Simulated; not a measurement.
**Quasiparticle gap of ScAlN2 (wurtzite [0001] superlattice) (P3m1)**

How far does one-shot GW move the PBEsol gap of ScAlN2 (wurtzite [0001] superlattice) (P3m1)?

Calculated with an electronic-structure code; PBEsol, then G0W0 on it, plane waves, PAW.

The structure was built from a prototype and need not be the compound's stable phase.

**1. The structure**

It takes space group P3m1 (No. 156, trigonal). The conventional cell has a = 3.302 Å, b = 3.302 Å, c = 10.561 Å, α = 90.00°, β = 90.00°, γ = 120.00°. Al has 4 N at 1.88 to 2.03 Å nearest. Nearest to N lie 4 Al at 1.88 to 2.00 Å. Nearest to Al lie 4 N at 1.88 to 2.00 Å. Nearest to N lie 1 Al at 1.88 Å and 3 Sc at 2.00 Å. Nearest to Sc lie 4 N at 2.00 to 2.10 Å. N has 4 Sc at 2.03 to 2.10 Å nearest. It derives from AlN. Farther neighbours and most contacts between anions are not listed.

Structure file:

```xyz
8
Lattice="3.3015 0.0000 0.0000 -1.6508 2.8592 0.0000 0.0000 0.0000 10.5610" Properties=species:S:1:pos:R:3 pbc="T T T"
Al    0.0000    1.9061    0.3432
N     0.0000    1.9061    2.2210
Al    1.6508    0.9531    2.8337
N     1.6508    0.9531    4.7115
Sc    0.0000    1.9061    5.3242
N     0.0000    1.9061    7.4278
Sc    1.6508    0.9531    8.1142
N     1.6508    0.9531   10.2178
```

The start is a generated structure, not a measured one.

The logs state that the PAW files were generated under PBE.

**2. Relaxing the structure**

The structure is relaxed first.

This step: DFT, PBEsol, plane waves, PAW; PAW set soft_1.

Contents of input.yaml:

```yaml
crystal:
  lattice:
    - [3.3015, 0.0, 0.0]
    - [-1.65075, 2.8591828706, 0.0]
    - [0.0, 0.0, 10.561]
  atoms:
    - { symbol: Al, position: [0.3333333333, 0.6666666667, 0.032494082] }
    - { symbol: "N", position: [0.3333333333, 0.6666666667, 0.2103027175] }
    - { symbol: Al, position: [0.6666666667, 0.3333333333, 0.2683145535] }
    - { symbol: "N", position: [0.6666666667, 0.3333333333, 0.4461231891] }
    - { symbol: Sc, position: [0.3333333333, 0.6666666667, 0.5041350251] }
    - { symbol: "N", position: [0.3333333333, 0.6666666667, 0.7033263895] }
    - { symbol: Sc, position: [0.6666666667, 0.3333333333, 0.7683145535] }
    - { symbol: "N", position: [0.6666666667, 0.3333333333, 0.967505918] }
kpoints:
  mp_grid: { grid: [9, 9, 2] }
hamiltonian:
  xc: pbesol
  pseudopotentials: { kind: paw, paw: { folder: soft_1 }, xc_functional: pbe }
scf:
  occupations: { method: fermi_dirac, width: 0.02 }
relax:
  f_tol: 0.015
  max_steps: 100
  cell: {}
```

The run is started by

```console
dft run input.yaml --threads 8 --pin off --max-ram 17510MiB --backend cpu --events-out ev --progress --plain --runs-dir out
```

Numbers of over 12 decimals in the logs are rounded to 6 here.

Output:

```text
Engine: dft, aarch64-unknown-linux-gnu
Pseudopotentials: kind: paw
Pseudopotential: Al, paw, valence charge 3, recommended cutoff 420 eV (normal), soft_1/Al.paw
Pseudopotential: N, paw, valence charge 5, recommended cutoff 420 eV (normal), soft_1/N.paw
Pseudopotential: Sc, paw, valence charge 11, recommended cutoff 420 eV (normal), soft_1/Sc.paw
Functional definition: PBEsol
  exchange = pbesol_x
  correlation = pbesol_c
Crystal: 8 atoms, lattice volume = 99.692 Å³
Basis set: ecut = 420 eV, 1979 PW (Γ), exchange–correlation on 48×48×144 points (8 copies of the dense FFT grid, shifted against one another)
Bands: 32, of which v1, the nominal top of the filled ones, is band 24 counted from 1 (23 counted from 0)
Symmetry: 6 space group operations
Space group: P3m1 (ITA 156), of the structure as read, at distance tolerance 4.6e-5 Å
k-points: 24 of 162 (time reversal used)
Non-local potential: Al, projectors of the file, l = 0: 2, l = 1: 2, l = 2: 1
Non-local potential: N, projectors of the file, l = 0: 2, l = 1: 2, l = 2: 1
Non-local potential: Sc, projectors of the file, l = 0: 3, l = 1: 2, l = 2: 3, l = 3: 1
PAW form: soft (Blöchl's): semilocal exchange-correlation on the pseudo side does not see the compensation charge
PAW frozen core: Al, regenerated for the run's functional, and the local potential with it (the file was generated under x = pbe(κ = 0.804, μ = 0.219515), c = pbe(β = 0.066725))
PAW frozen core: N, regenerated for the run's functional, and the local potential with it (the file was generated under x = pbe(κ = 0.804, μ = 0.219515), c = pbe(β = 0.066725))
PAW frozen core: Sc, regenerated for the run's functional, and the local potential with it (the file was generated under x = pbe(κ = 0.804, μ = 0.219515), c = pbe(β = 0.066725))
PAW one-centre angular grid: Al, 110 points (default); XC on 64 Gauss nodes
PAW one-centre angular grid: N, 110 points (default); XC on 64 Gauss nodes
PAW one-centre angular grid: Sc, 590 points (default); XC on 64 Gauss nodes
Initial density: superposition of atomic densities (chi_scale 0.1, normalization cell, long waves 74 % of neutral atoms (reshape's long-wave potential 1.74 eV rms, cloud 2.41 Å wide))
Initial wavefunctions: pseudopotential atomic-orbital guess
Functional: x = pbesol(κ = 0.804, μ = 0.123457), c = pbesol(β = 0.046)
SCF iter   1: F=—  HF=-6802.287393 eV  |F-HF|=—  |Δ(HF+E_count)|=         —  Δρ=9.25e-2  dr2=1.67e1  ethr=3.10e-3  ⟨swp⟩=6.0  Hψ=3194  notcnv=0
preconditioner: auto → Resta (q_TF=auto, 2.415 Å⁻¹)  ε∞=6.4  [insulator: Δε(μ)=0.997 eV  Ē_g=9.030 eV  σ=0.020 eV  W_gap=1.00  n_scr=26 (ndim 8)  ℏωp=21.0 eV  f_vac=0.000  D(μ)=0.00/eV (n_scr^D=0)  ε∞_Penn≈6.4]
SCF iter   2: F=—  HF=-6798.808176 eV  |F-HF|=—  |Δ(HF+E_count)|=    3.48e0  Δρ=4.15e-2  dr2=4.46e0  ethr=3.10e-3  ⟨swp⟩=2.9  Hψ=1553  notcnv=0  defer=41
SCF iter   3: F=—  HF=-6797.864908 eV  |F-HF|=—  |Δ(HF+E_count)|=   9.43e-1  Δρ=1.34e-2  dr2=4.63e-1  ethr=3.10e-3  ⟨swp⟩=2.9  Hψ=1506  notcnv=0  defer=43
SCF iter   4: F=—  HF=-6797.767314 eV  |F-HF|=—  |Δ(HF+E_count)|=   9.76e-2  Δρ=3.56e-3  dr2=3.20e-2  ethr=9.65e-4  ⟨swp⟩=3.3  Hψ=1254  notcnv=0  defer=46
SCF iter   5: F=—  HF=-6797.761885 eV  |F-HF|=—  |Δ(HF+E_count)|=   5.43e-3  Δρ=1.62e-3  dr2=3.67e-3  ethr=6.66e-5  ⟨swp⟩=3.5  Hψ=1284  notcnv=0  defer=46
SCF iter   6: F=—  HF=-6797.761075 eV  |F-HF|=—  |Δ(HF+E_count)|=   8.10e-4  Δρ=4.00e-4  dr2=1.60e-4  ethr=7.65e-6  ⟨swp⟩=2.8  Hψ=1289  notcnv=0  defer=46
SCF iter   7: F=—  HF=-6797.761068 eV  |F-HF|=—  |Δ(HF+E_count)|=   6.42e-6  Δρ=1.23e-4  dr2=1.55e-5  ethr=3.33e-7  ⟨swp⟩=2.0  Hψ=1080  notcnv=0  defer=46
SCF iter   8: F=—  HF=-6797.761022 eV  |F-HF|=—  |Δ(HF+E_count)|=   4.64e-5  Δρ=3.63e-5  dr2=1.54e-6  ethr=3.22e-8  ⟨swp⟩=2.0  Hψ=1112  notcnv=0  defer=46
SCF iter   9: F=—  HF=-6797.761022 eV  |F-HF|=—  |Δ(HF+E_count)|=   2.72e-8  Δρ=1.00e-5  dr2=1.07e-7  ethr=3.21e-9  ⟨swp⟩=2.0  Hψ=1081  notcnv=0  defer=46
SCF iter  10: F=-6797.761022 eV  HF=-6797.761022 eV  |F-HF|=2.36e-9  |Δ(HF+E_count)|=   1.08e-8  Δρ=2.49e-6  dr2=6.99e-9  ethr=2.08e-10  ⟨swp⟩=4.0  Hψ=2171  notcnv=0
SCF 1 converged in 10 iterations: F = -6797.761022 eV  dr2 = 6.99e-9
  greatest PAW one-centre occupation: 0.998 electrons in one spin orbital (limit 2), on the Sc atom at site 4 (counted from 0), in its partial waves of l = 0
relax step   1: F+E_penalty+E_count = -6797.76102209 eV  Δ(F+E_penalty+E_count) = +0.000e0 eV  max|allowed force component| = 1.652e0 eV/Å  Δτ_max = 0.0000 Å  P = -1.357 GPa  Ω = 99.692 Å³  (10 SCF iters, dr2 threshold 1.00e-7 eV, accepted)
[... from here on, the SCF cycles and remarks between the steps are left out ...]
relax step   2: F+E_penalty+E_count = -6797.97075641 eV  Δ(F+E_penalty+E_count) = -2.097e-1 eV  max|allowed force component| = 3.846e-1 eV/Å  Δτ_max = 0.1021 Å  P = -1.630 GPa  Ω = 99.005 Å³  energy of the carried Pulay correction = +9.231e-4 eV  (8 SCF iters, dr2 threshold 8.00e-7 eV, accepted)
relax step   3: F+E_penalty+E_count = -6797.98731905 eV  Δ(F+E_penalty+E_count) = -1.656e-2 eV  max|allowed force component| = 2.470e-1 eV/Å  Δτ_max = 0.0131 Å  P = -0.630 GPa  Ω = 98.344 Å³  energy of the carried Pulay correction = +1.817e-3 eV  (6 SCF iters, dr2 threshold 8.00e-7 eV, accepted)
relax step   4: F+E_penalty+E_count = -6797.99550289 eV  Δ(F+E_penalty+E_count) = -8.184e-3 eV  max|allowed force component| = 6.876e-2 eV/Å  Δτ_max = 0.0154 Å  P = +0.010 GPa  Ω = 97.957 Å³  energy of the carried Pulay correction = +2.344e-3 eV  (6 SCF iters, dr2 threshold 8.00e-7 eV, accepted)
relax step   5: F+E_penalty+E_count = -6797.99622251 eV  Δ(F+E_penalty+E_count) = -7.196e-4 eV  max|allowed force component| = 2.987e-2 eV/Å  Δτ_max = 0.0051 Å  P = +0.045 GPa  Ω = 97.919 Å³  energy of the carried Pulay correction = +2.395e-3 eV  (5 SCF iters, dr2 threshold 2.95e-7 eV, accepted)
relax step   6: F+E_penalty+E_count = -6797.99654892 eV  Δ(F+E_penalty+E_count) = -3.264e-4 eV  max|allowed force component| = 1.467e-2 eV/Å  Δτ_max = 0.0033 Å  P = +0.001 GPa  Ω = 97.926 Å³  energy of the carried Pulay correction = +2.386e-3 eV  (6 SCF iters, dr2 threshold 5.58e-8 eV, accepted)
relax step   7: F+E_penalty+E_count = -6797.99660359 eV  Δ(F+E_penalty+E_count) = -5.466e-5 eV  max|allowed force component| = 6.256e-3 eV/Å  Δτ_max = 0.0023 Å  P = -0.001 GPa  Ω = 97.918 Å³  energy of the carried Pulay correction = +2.396e-3 eV  (9 SCF iters, accepted)
relax step   8: F+E_penalty+E_count = -6797.99477493 eV  Δ(F+E_penalty+E_count) = +1.829e-3 eV  max|allowed force component| = 6.393e-3 eV/Å  Δτ_max = 0.0000 Å  P = -0.042 GPa  Ω = 97.918 Å³  stress off target by 7.79e-2 GPa  SCF on the basis re-selected at this cell (its energy is not comparable with the rows above)  (5 SCF iters)
relax step   9: F+E_penalty+E_count = -6797.99482657 eV  Δ(F+E_penalty+E_count) = -5.164e-5 eV  max|allowed force component| = 2.428e-3 eV/Å  Δτ_max = 0.0007 Å  P = -0.002 GPa  Ω = 97.891 Å³  energy of the carried Pulay correction = +3.881e-5 eV  (5 SCF iters, dr2 threshold 1.52e-8 eV, accepted)
relax step  10: F+E_penalty+E_count = -6797.99475796 eV  Δ(F+E_penalty+E_count) = +6.861e-5 eV  max|allowed force component| = 2.419e-3 eV/Å  Δτ_max = 0.0000 Å  P = -0.003 GPa  Ω = 97.891 Å³  stress off target by 3.40e-3 GPa  SCF on the basis re-selected at this cell (its energy is not comparable with the rows above)  (5 SCF iters)
basis re-selected at this cell: Δ(F+E_penalty+E_count) = +6.861e-5 eV, ΔP = -0.001 GPa vs the last step (what re-selecting the basis moved, of the pressure what is left beyond the Pulay correction that the steps carried, after the strain that the cell walked since its last selection, with what the two solves' SCF thresholds leave and, on support functions, any second-order correction that the steps lacked; it is no m [...]
SCF converged after 5 iterations
Free energy (F): -6797.994758 eV
Harris-Foulkes:  -6797.994758 eV  (|F-HF|=1.82e-12)
Internal energy: -6797.994758 eV  (E = F + TS)
E sigma→0 (E₀):  -6797.994758 eV
Fermi energy:    9.237103 eV
--- Per-component energies (eV) ---
  E_band       = -260.373664
  E_kinetic    = 986.862481
  E_local      = -3190.239551  (includes V_loc(G=0)·N_el)
  E_nonlocal   = 441.941982
  E_hartree    = 1253.217992
  E_xc         = -486.134493
  E_vxc        = -576.139385  (∫ρ·V_xc dr)
  E_paw        = -3338.178868  (= ΣΔE_a)
  E_vpaw       = -429.238664  (= ΣTr[D̂ρ^β])
  E_aug_tail   = 0.003499  (compensation charges beyond the density's cutoff)
  E_ewald      = -2465.876525
  E_core_change = 0.408724  (= ΣΔE_core)
  E_smearing   = -0.000000  (= −TS)
  E_closure    = 0.000000  (closes the sum)
  Σ components = -6797.994758   (vs F -6797.994758, Δ=0.00e0)
--- Forces (eV/Å), atoms counted from 1 ---
  atom   1  Al     0.00000000     0.00000000     0.00148826
  atom   2  N      0.00000000     0.00000000     0.00171939
  atom   3  Al     0.00000000     0.00000000    -0.00182378
  atom   4  N      0.00000000     0.00000000     0.00232552
  atom   5  Sc     0.00000000    -0.00000000    -0.00120545
  atom   6  N      0.00000000    -0.00000000    -0.00084760
  atom   7  Sc    -0.00000000     0.00000000     0.00075234
  atom   8  N      0.00000000     0.00000000    -0.00242088
  max |Σ_I F_I| component: 1.22e-5 eV/Å
--- Stress (GPa, compression-positive) ---
       -0.002545      -0.000000       0.000000
        0.000000      -0.002545      -0.000000
        0.000000      -0.000000      -0.003397
  P = ⅓ Tr σ = -0.0028 GPa (-0.028 kbar)
--- Relaxed structure (8 steps of the walk, 8 accepted, 2 SCFs on fresh bases) ---
  F+E_penalty+E_count = -6797.99475796 eV   max|allowed force component| = 2.419e-3 eV/Å   (the final SCF, on the basis selected at the relaxed cell)
  cell:  # Å, volume = 97.8906 Å³
    - [3.304664, 2.3421591505043616e-19, 0]
    - [-1.652332, 2.861923, 0]
    - [0, 0, 10.350362]
  atoms:
    - { symbol: Al, position: [0.333333, 0.666667, 0.028668] }
    - { symbol: N, position: [0.333333, 0.666667, 0.212067] }
    - { symbol: Al, position: [0.666667, 0.333333, 0.257852] }
    - { symbol: N, position: [0.666667, 0.333333, 0.439821] }
    - { symbol: Sc, position: [0.333333, 0.666667, 0.502087] }
    - { symbol: N, position: [0.333333, 0.666667, 0.706604] }
    - { symbol: Sc, position: [0.666667, 0.333333, 0.773405] }
    - { symbol: N, position: [0.666667, 0.333333, 0.980013] }
```

Wall time 15 s (8 threads of Arm Neoverse N1, shared host); peak memory 0.49 GiB.

The steps of the relaxation:

```csv
step,energy less that of the first step (eV),largest force component (eV/Å),pressure (GPa),volume (Å³)
1,0.0000,1.6517,-1.36,99.69
2,-0.2097,0.3846,-1.63,99.00
3,-0.2263,0.2470,-0.63,98.34
4,-0.2345,0.0688,0.01,97.96
5,-0.2352,0.0299,0.04,97.92
6,-0.2355,0.0147,0.00,97.93
7,-0.2356,0.0063,0.00,97.92
8*,-0.2338,0.0064,-0.04,97.92
9,-0.2338,0.0024,0.00,97.89
10*,-0.2337,0.0024,0.00,97.89
```

Relaxation steps marked * repeat the geometry before them on a plane-wave basis chosen anew for their cell, so energy and pressure can jump there.

Forces are held to the 6 operations that the run works with; a distortion that breaks them can't arise in this run.

```csv
"conventional cell, symmetrised",before,after,change
a (Å),3.302,3.305,+0.1 %
b (Å),3.302,3.305,+0.1 %
c (Å),10.561,10.350,-2.0 %
volume (Å³/atom),12.46,12.24,-1.8 %
```

The atoms that moved most (Å, as changes of fractional coordinates times the final cell):

```csv
atom,dx,dy,dz,length
N8,0.000,0.000,0.129,0.129
Al3,0.000,0.000,-0.108,0.108
N4,0.000,0.000,-0.065,0.065
Sc7,0.000,0.000,0.053,0.053
Al1,0.000,0.000,-0.040,0.040
N6,0.000,0.000,0.034,0.034
Sc5,0.000,0.000,-0.021,0.021
N2,0.000,0.000,0.018,0.018
```

Final coordinates:

```cif
data_structure
_symmetry_space_group_name_H-M 'P 1'
_symmetry_Int_Tables_number 1
_cell_length_a 3.3047
_cell_length_b 3.3047
_cell_length_c 10.3504
_cell_angle_alpha 90.000
_cell_angle_beta 90.000
_cell_angle_gamma 120.000
_cell_volume 97.89
loop_
_atom_site_label
_atom_site_type_symbol
_atom_site_fract_x
_atom_site_fract_y
_atom_site_fract_z
_atom_site_occupancy
Al1 Al 0.33333 0.66667 0.02867 1
N2 N 0.33333 0.66667 0.21207 1
Al3 Al 0.66667 0.33333 0.25785 1
N4 N 0.66667 0.33333 0.43982 1
Sc5 Sc 0.33333 0.66667 0.50209 1
N6 N 0.33333 0.66667 0.70660 1
Sc7 Sc 0.66667 0.33333 0.77340 1
N8 N 0.66667 0.33333 0.98001 1
```

**3. The PBEsol band structure**

Levels along a band path and on the mesh show where this functional puts the band edges.

Contents of input.yaml:

```yaml
crystal:
  lattice:
    - [3.3046644441, 0.0, 0.0]
    - [-1.6523322221, 2.8619233596, 0.0]
    - [0.0, 0.0, 10.3503616117]
  atoms:
    - { symbol: Al, position: [0.3333333333, 0.6666666667, 0.0286679876] }
    - { symbol: "N", position: [0.3333333333, 0.6666666667, 0.2120668889] }
    - { symbol: Al, position: [0.6666666667, 0.3333333333, 0.2578515537] }
    - { symbol: "N", position: [0.6666666667, 0.3333333333, 0.4398211601] }
    - { symbol: Sc, position: [0.3333333333, 0.6666666667, 0.5020872234] }
    - { symbol: "N", position: [0.3333333333, 0.6666666667, 0.7066040052] }
    - { symbol: Sc, position: [0.6666666667, 0.3333333333, 0.7734047555] }
    - { symbol: "N", position: [0.6666666667, 0.3333333333, 0.980012854] }
kpoints:
  mp_grid: { grid: [12, 12, 2] }
  band_path:
    path:
      - [[0.0, 0.0, 0.0], [0.5, 0.0, 0.0], [0.33333333, 0.33333333, 0.0], [0.0, 0.0, 0.0], [0.0, 0.0, 0.5], [0.5, 0.0, 0.5], [0.33333333, 0.33333333, 0.5], [0.0, 0.0, 0.5]]
      - [[0.5, 0.0, 0.5], [0.5, 0.0, 0.0]]
      - [[0.33333333, 0.33333333, 0.5], [0.33333333, 0.33333333, 0.0]]
    npoints: 10
hamiltonian:
  xc: pbesol
  pseudopotentials: { kind: paw, paw: { folder: soft_1 }, xc_functional: pbe }
scf:
  occupations: { method: fermi_dirac, width: 0.02 }
  n_extra_bands: 6
output:
  eigenvalues: true
  forces: true
  stress: true
  write_density: true
  write_potential: true
  elf: true
  volumetric_format: npy
```

Output:

```text
[...]
Crystal: 8 atoms, lattice volume = 97.891 Å³
Basis set: ecut = 420 eV, 1943 PW (Γ), exchange–correlation on 48×48×144 points (8 copies of the dense FFT grid, shifted against one another)
Bands: 30, of which v1, the nominal top of the filled ones, is band 24 counted from 1 (23 counted from 0)
Symmetry: 6 space group operations
[...]
k-points: 38 of 288 (time reversal used)
[...]
SCF iter   1: F=—  HF=-6802.377922 eV  |F-HF|=—  |Δ(HF+E_count)|=         —  Δρ=9.31e-2  dr2=1.54e1  ethr=3.10e-3  ⟨swp⟩=5.8  Hψ=4944  notcnv=0
[...]
SCF iter  11: F=-6797.994741 eV  HF=-6797.994741 eV  |F-HF|=1.46e-8  |Δ(HF+E_count)|=   2.63e-8  Δρ=6.08e-6  dr2=3.84e-8  ethr=2.08e-10  ⟨swp⟩=15.4  Hψ=8153  notcnv=0
SCF 1 converged in 11 iterations: F = -6797.994741 eV  dr2 = 3.84e-8
[...]
NSCF: frozen V_eff on 93 k-points
SCF converged after 11 iterations
Free energy (F): -6797.994741 eV
[...]
Internal energy: -6797.994741 eV  (E = F + TS)
E sigma→0 (E₀):  -6797.994741 eV
Fermi energy:    9.242103 eV
[...]
--- Forces (eV/Å), atoms counted from 1 ---
  atom   1  Al    -0.00000000     0.00000000     0.00157705
  atom   2  N      0.00000000    -0.00000000     0.00170568
  atom   3  Al     0.00000000    -0.00000000    -0.00187043
  atom   4  N      0.00000000    -0.00000000     0.00232767
  atom   5  Sc    -0.00000000     0.00000000    -0.00108018
  atom   6  N     -0.00000000     0.00000000    -0.00087484
  atom   7  Sc     0.00000000    -0.00000000     0.00060714
  atom   8  N      0.00000000    -0.00000000    -0.00243476
  max |Σ_I F_I| component: 4.27e-5 eV/Å
--- Stress (GPa, compression-positive) ---
       -0.002816      -0.000000      -0.000000
       -0.000000      -0.002816      -0.000000
        0.000000      -0.000000      -0.003243
  P = ⅓ Tr σ = -0.0030 GPa (-0.030 kbar)
--- Band table (eV; the first three rows and the last of 38) ---
  k-point 0: bands = [... 20 lower, 6.7641, 7.2288, 7.2288, 7.4751, 11.1560, 12.5581, 12.5750, 12.5750, ... 2 higher]
  k-point 1: bands = [... 20 lower, 6.7968, 7.2037, 7.2190, 7.2190, 11.4928, 12.4197, 12.5862, 12.5862, ... 2 higher]
  k-point 2: bands = [... 20 lower, 6.7100, 6.9697, 7.2133, 7.5482, 11.5341, 12.3754, 12.5383, 12.7701, ... 2 higher]
  k-point 37: bands = [... 20 lower, 6.9387, 7.1686, 7.3107, 7.6324, 10.7757, 11.3096, 12.1718, 12.1994, ... 2 higher]
```

The job ended after 6.3 s (8 threads; peak memory 0.56 GiB; 47 s of CPU time).

Numbers from this step:

```yaml
pressure: -0.002958 GPa
filled_bands: 24
gap: 3.078 eV
valence_top_at: K
conduction_bottom_at: H
least_direct_gap: 3.082 eV
```

Over mesh and path the gap is 3.078 eV, from k = (0.333, 0.333, 0.000) to k = (0.333, 0.333, 0.500). The least direct gap found is 3.082 eV, at k = (0.333, 0.333, 0.000).

The electronic bands at the labelled points (eV, zero at the top of the highest nominally filled band):

```csv
point,band 21,band 22,band 23,band 24,band 25,band 26,band 27,band 28
Γ,-0.93,-0.47,-0.47,-0.22,3.46,4.86,4.88,4.88
halfway,-1.01,-0.93,-0.44,-0.16,3.71,4.85,4.86,5.00
M,-0.69,-0.61,-0.37,-0.05,3.40,4.12,4.54,5.44
halfway,-0.94,-0.65,-0.28,-0.06,3.41,3.98,4.57,4.96
K,-1.07,-1.05,-0.17,0.00,3.08,3.62,4.62,4.74
halfway,-0.96,-0.83,-0.52,-0.13,3.81,4.31,5.06,5.34
Γ,-0.93,-0.47,-0.47,-0.22,3.46,4.86,4.88,4.88
halfway,-0.92,-0.47,-0.47,-0.35,3.61,4.81,4.88,4.88
A,-0.90,-0.49,-0.48,-0.48,3.80,4.72,4.89,4.89
halfway,-1.01,-0.76,-0.50,-0.20,3.68,4.86,4.87,5.17
L,-0.77,-0.51,-0.25,-0.11,3.22,4.28,4.72,5.12
halfway,-0.74,-0.53,-0.34,-0.11,3.31,4.00,4.50,4.92
H,-0.76,-0.53,-0.39,-0.07,3.08,3.61,4.47,4.50
halfway,-0.95,-0.76,-0.62,-0.12,3.82,4.27,5.04,5.33
A,-0.90,-0.49,-0.48,-0.48,3.80,4.72,4.89,4.89
jump to L,-0.77,-0.51,-0.25,-0.11,3.22,4.28,4.72,5.12
halfway,-0.73,-0.56,-0.31,-0.08,3.30,4.20,4.61,5.42
M,-0.69,-0.61,-0.37,-0.05,3.40,4.12,4.54,5.44
jump to H,-0.76,-0.53,-0.39,-0.07,3.08,3.61,4.47,4.50
halfway,-0.91,-0.81,-0.23,-0.03,3.08,3.62,4.56,4.60
K,-1.07,-1.05,-0.17,0.00,3.08,3.62,4.62,4.74
```

Valence density in the ca plane at fractional y = 0.333, with atoms of Al and N and Sc within 0.2 Å of it. It is the smooth field of the valence electrons, not physical close to the nuclei.

Values in e/Å³, 5 rows by 16 columns, each cell a mean:
```
1.0 0.2 0.1 0.2 0.2 0.3 0.9 1.3 0.4 0.1 0.1 0.8 2.5 0.8 0.4 1.2
2.3 0.3 0.1 0.1 0.1 0.5 2.3 3.1 0.7 0.1 0.1 2.4 7.5 2.8 0.8 3.0
1.0 0.2 0.1 0.2 0.2 0.3 1.0 1.4 0.4 0.1 0.1 0.8 2.7 0.9 0.4 1.3
0.2 0.1 0.2 0.4 0.3 0.1 0.2 0.3 0.3 0.1 0.2 0.4 0.3 0.1 0.1 0.2
0.2 0.1 0.2 0.4 0.3 0.1 0.1 0.3 0.3 0.1 0.2 0.4 0.3 0.1 0.1 0.2
```
Columns run along c (10.4 Å), rows up along a (3.3 Å). Atoms in or near the plane, at fractional coordinates: Al at (0.26, 0.67), N at (0.44, 0.67), Sc at (0.77, 0.67), N at (0.98, 0.67).

ELF in the ca plane at fractional y = 0.333, with atoms of Al and N and Sc within 0.2 Å of it. It is the smooth field of the valence electrons, not physical close to the nuclei.

Ten even steps from '0' (0.02) to '9' (0.82), each cell a mean:
```
98412565225898631012124411689
99621210038988984100366752897
59721001049933995100771463882
79621100049966985100574663895
99512443127999852011256731799
86313677423565310034322201478
42125788510111220047864200134
21135788520000220058886310122
64224688511332110046642100356
```
Columns run along c (10.4 Å), rows up along a (3.3 Å). Atoms in or near the plane, at fractional coordinates: Al at (0.26, 0.67), N at (0.44, 0.67), Sc at (0.77, 0.67), N at (0.98, 0.67).

(Continued in part 2 of 2.)

[Paths, hosts, dates, memory and timing lines, banners, echoed tables and standing remarks are left out of the program output.]

[Logs are printed without paths, hosts, clocks, repeated set-up lines and the standing remarks that a program may print on its own settings, such as how far it seeks lower states.]

[Runs of the session that timed out or met a known fault of the program may be left out.]

[Cells called generated may have been cut or substituted from an entry of the Crystallography Open Database or the Materials Project.]

[Hosts, paths, dates, database ids (printed as entryN), source tags and the programs' standing remarks are cut or masked in the printed files.]

[Where an RPA ε∞ is given, it is that of the G0W0 mesh and is not shown converged in it. Names of k-points follow the symmetry that the program found, which can be lower than the space group named. Band edges on a path are those of the sampled points; other points can move an edge, and change direct to indirect where valleys lie close.]

[Hybrid gaps are those of their k-mesh and are not shown converged in it.]
